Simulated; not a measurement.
**Where S_Cd puts its levels in the gap of CdS (P6_3mc)**

Wanted: the transition levels of a antisite in CdS (P6_3mc), from a cell of 72 host atoms with 1 Cd taken out and 1 S put in.

Calculated with an electronic-structure code; place-levels on r2SCAN runs: charge-transition levels and formation energies with image-charge correction and potential alignment at the atomic sites; PAW set soft_1.

### Step 1. The starting structure

The cell holds 72 atoms: 35 Cd and 37 S. Cell: a = 12.492 Å, b = 12.492 Å, c = 13.535 Å, α = 90.0°, β = 90.0°, γ = 120.0°. It derives from CdS (space group P6_3mc). Nearest the centre at fractional (0.444, 0.556, 0.500): S38 at 0.00 Å, S11 at 2.54 Å, S43 at 2.54 Å, S35 at 2.54 Å, S40 at 2.55 Å, Cd9 at 4.15 Å, Cd13 at 4.15 Å, Cd41 at 4.15 Å.

As a file:

```xyz
72
Lattice="12.4917 0.0000 0.0000 -6.2458 10.8181 0.0000 0.0000 0.0000 13.5350" Properties=species:S:1:pos:R:3 pbc="T T T"
Cd    2.0819    1.2020    3.3845
Cd    0.0000    2.4040    0.0007
S     2.0819    1.2020    5.9344
S     0.0000    2.4040    2.5506
Cd    2.0819    1.2020   10.1520
Cd    0.0000    2.4040    6.7682
S     2.0819    1.2020   12.7019
S     0.0000    2.4040    9.3181
Cd    0.0000    4.8080    3.3845
Cd   -2.0819    6.0101    0.0007
S     0.0000    4.8080    5.9344
S    -2.0819    6.0101    2.5506
Cd    0.0000    4.8080   10.1520
Cd   -2.0819    6.0101    6.7682
S     0.0000    4.8080   12.7019
S    -2.0819    6.0101    9.3181
Cd   -2.0819    8.4141    3.3845
Cd   -4.1639    9.6161    0.0007
S    -2.0819    8.4141    5.9344
S    -4.1639    9.6161    2.5506
Cd   -2.0819    8.4141   10.1520
Cd   -4.1639    9.6161    6.7682
S    -2.0819    8.4141   12.7019
S    -4.1639    9.6161    9.3181
Cd    6.2458    1.2020    3.3845
Cd    4.1639    2.4040    0.0007
S     6.2458    1.2020    5.9344
S     4.1639    2.4040    2.5506
Cd    6.2458    1.2020   10.1520
Cd    4.1639    2.4040    6.7682
S     6.2458    1.2020   12.7019
S     4.1639    2.4040    9.3181
Cd    4.1639    4.8080    3.3845
Cd    2.0819    6.0101    0.0007
S     4.1639    4.8080    5.9344
S     2.0819    6.0101    2.5506
Cd    4.1639    4.8080   10.1520
S     2.0819    6.0101    6.7682
S     4.1639    4.8080   12.7019
S     2.0819    6.0101    9.3181
Cd    2.0819    8.4141    3.3845
Cd    0.0000    9.6161    0.0007
S     2.0819    8.4141    5.9344
S     0.0000    9.6161    2.5506
Cd    2.0819    8.4141   10.1520
Cd    0.0000    9.6161    6.7682
S     2.0819    8.4141   12.7019
S     0.0000    9.6161    9.3181
Cd   10.4097    1.2020    3.3845
Cd    8.3278    2.4040    0.0007
S    10.4097    1.2020    5.9344
S     8.3278    2.4040    2.5506
Cd   10.4097    1.2020   10.1520
Cd    8.3278    2.4040    6.7682
S    10.4097    1.2020   12.7019
S     8.3278    2.4040    9.3181
Cd    8.3278    4.8080    3.3845
Cd    6.2458    6.0101    0.0007
S     8.3278    4.8080    5.9344
S     6.2458    6.0101    2.5506
Cd    8.3278    4.8080   10.1520
Cd    6.2458    6.0101    6.7682
S     8.3278    4.8080   12.7019
S     6.2458    6.0101    9.3181
Cd    6.2458    8.4141    3.3845
Cd    4.1639    9.6161    0.0007
S     6.2458    8.4141    5.9344
S     4.1639    9.6161    2.5506
Cd    6.2458    8.4141   10.1520
Cd    4.1639    9.6161    6.7682
S     6.2458    8.4141   12.7019
S     4.1639    9.6161    9.3181
```

Known beforehand: the electronic dielectric constant, (6.29, 6.29, 6.38), and the static one, (9.82, 9.82, 10.49), computed on the host (DFPT, PBEsol, on the r2SCAN cell), and a cell off the functional's own equilibrium shifts the ionic part.

The cell's shortest repeat is 12.5 Å.

### Step 2. What was run first

A transition level is the Fermi level at which two charge states cost the same, so each charge needs its own total energy, at its own relaxed structure.

Random displacements of about 0.05 Å break the site symmetry at the start, so that the relaxation can reach a distorted minimum if there is one. Forces are taken at one point at (¼, ¼, ¼). The cell holds 2 electrons more than the neutral one, with a uniform background that keeps it neutral on the whole.

The sampling was tested on the host first: at the k-points planned (1x1x1 shifted 0.25 0.25 0.25) its energy lies -0.011 eV an atom from the dense-mesh value, under the bound of 0.02 eV set for this test; that bounds the host's error, not the defect's.

One state's input; the others differ in charge, spin, start and seed, and in occupations where the table says so.

The input, qm2.relax_smeared/input.yaml:

```yaml
crystal:
  lattice:
    - [4.16389211, -3.0e-08, 0.0]
    - [-2.08194603, 3.60603636, 0.0]
    - [0.0, 0.0, 6.76750658]
  atoms:
    - { symbol: Cd, position: [0.66666667, 0.33333333, 0.50010523] }
    - { symbol: Cd, position: [0.33333333, 0.66666667, 0.00010523] }
    - { symbol: S, position: [0.66666667, 0.33333333, 0.87689477] }
    - { symbol: S, position: [0.33333333, 0.66666667, 0.37689477] }
  supercell: [3, 3, 2]
  defects: [{ substitution: { at: 37, symbol: S } }]
total_charge: -2
basis:
  ecutwfc: 500
  xc_grid: 2
hamiltonian:
  xc: r2scan
  pseudopotentials: { kind: paw, paw: { folder: soft_1 } }
kpoints:
  mp_grid: { grid: [1, 1, 1], shift: [0.25, 0.25, 0.25] }
scf:
  occupations: { method: fermi_dirac, width: 0.01 }
  max_iter: 80
output:
  forces: true
  charged_corrections: { epsilon: [6.29, 6.29, 6.38], static_epsilon: [9.82, 9.82, 10.49] }
relax:
  f_tol: 0.02
  max_steps: 80
  random_displacement: { amplitude: 0.05, seed: 6063 }
checkpoint:
  write: "../qm2.relax_smeared.run"
  compress: false
  write_wavefunctions: true
  write_every: 100000
```

The run is started by

```sh
$ dft run input.yaml --threads 6 --pin off --max-ram 37683MiB --backend cuda --events-out ev --progress --plain --runs-dir out
```

The relaxed structure is kept and the sampling changed to a 2×2×2 shifted mesh.

The run of this state that the levels use, under r2SCAN:

The input, qm2.point/input.yaml:

```yaml
crystal:
  checkpoint: "../qm2.relax_smeared.run"
  host: checkpoint
total_charge: -2
basis:
  ecutwfc: 500
  xc_grid: 2
hamiltonian:
  xc: r2scan
  pseudopotentials: { kind: paw, paw: { folder: soft_1 } }
kpoints:
  mp_grid: { grid: [2, 2, 2], shift: [0.5, 0.5, 0.5] }
scf:
  occupations: { method: fermi_dirac, width: 0.01 }
  max_iter: 80
output:
  forces: true
  eigenvalues: true
  charged_corrections:
    epsilon: [6.29, 6.29, 6.38]
    static_epsilon: [9.82, 9.82, 10.49]
    defect_position: [0.444444, 0.555556, 0.500053]
  eigenstates: { localisation: true }
  populations: true
  band_densities: [{ bands: [v1, v1] }, { bands: [c1, c1] }]
  write_density: true
  write_potential: true
  volumetric_format: npy
checkpoint:
  read: "../qm2.relax_smeared.run"
  write: "../qm2.point.run"
  compress: false
  write_wavefunctions: false
  write_every: 100000
```

Relaxations under r2SCAN at one point at (¼, ¼, ¼); times on 1 × NVIDIA H100 80GB HBM3 with 6 threads of AMD EPYC 7R13 (Zen 3), shared host:

```csv
charge,moment (μB),occupations,outcome,steps,largest displacement against the far atoms (Å),time
−2,0,fixed,not converged,-,-,7.2 s
−2,0,fermi-dirac,converged,17,1.96,32 s
−1,1,fixed,converged,17,1.26,68 s
0,0,fixed,converged,10,0.90,24 s
+1,1,fixed,converged,11,0.47,44 s
+2,0,fixed,converged,19,0.44,34 s
−2,2,fixed,converged,20,1.49,69 s
```

Single points under r2SCAN at a 2×2×2 shifted mesh; times on 1 × NVIDIA H100 80GB HBM3 with 6 threads of AMD EPYC 7R13 (Zen 3), shared host:

```
charge  moment (μB)  occupations    outcome  time
    −2            0  fermi-dirac  converged  20 s
    −1            1  fermi-dirac  converged  46 s
     0            0  fermi-dirac  converged  18 s
    +1            1  fermi-dirac  converged  43 s
    +2            0  fermi-dirac  converged  20 s
    −2            2  fermi-dirac  converged  43 s
```

Distances (Å) from S38 to the nearest atoms after relaxation with r2SCAN:

```
charge  moment (μB)      1.       2.       3.       4.       5.       6.
    −2            0  S 2.10  Cd 2.51  Cd 2.94   S 3.27  Cd 3.41   S 3.42
    −2            2  S 2.76   S 2.76  Cd 2.86  Cd 3.02   S 3.21  Cd 3.41
    −1            1  S 2.08   S 2.85   S 3.04  Cd 3.27   S 3.45  Cd 3.49
     0            0  S 2.17   S 2.17   S 2.82   S 3.36  Cd 3.56  Cd 3.62
    +1            1  S 2.09   S 2.09   S 2.96   S 3.00  Cd 3.97  Cd 3.97
    +2            0  S 2.10   S 2.10   S 2.20   S 3.02  Cd 4.11  Cd 4.11
```

[end of part 1 of 2]

[Logs are printed without paths, hosts, clocks, repeated set-up lines and the standing remarks that a program may print on its own settings, such as how far it seeks lower states.]

[Hosts, paths, dates, database ids (printed as entryN), source tags and the programs' standing remarks are cut or masked in the printed files.]

[Where a table of states has a column of steps, it counts the stored structures, which are thinned; the runs took as many ionic steps or more.]

[A defect's name tells the site on which it was built; relaxed atoms can leave that site.]

[For some hosts the program warned that the k-mesh of the response run may be too coarse for force constants and the static dielectric constant; such warnings are not shown here.]
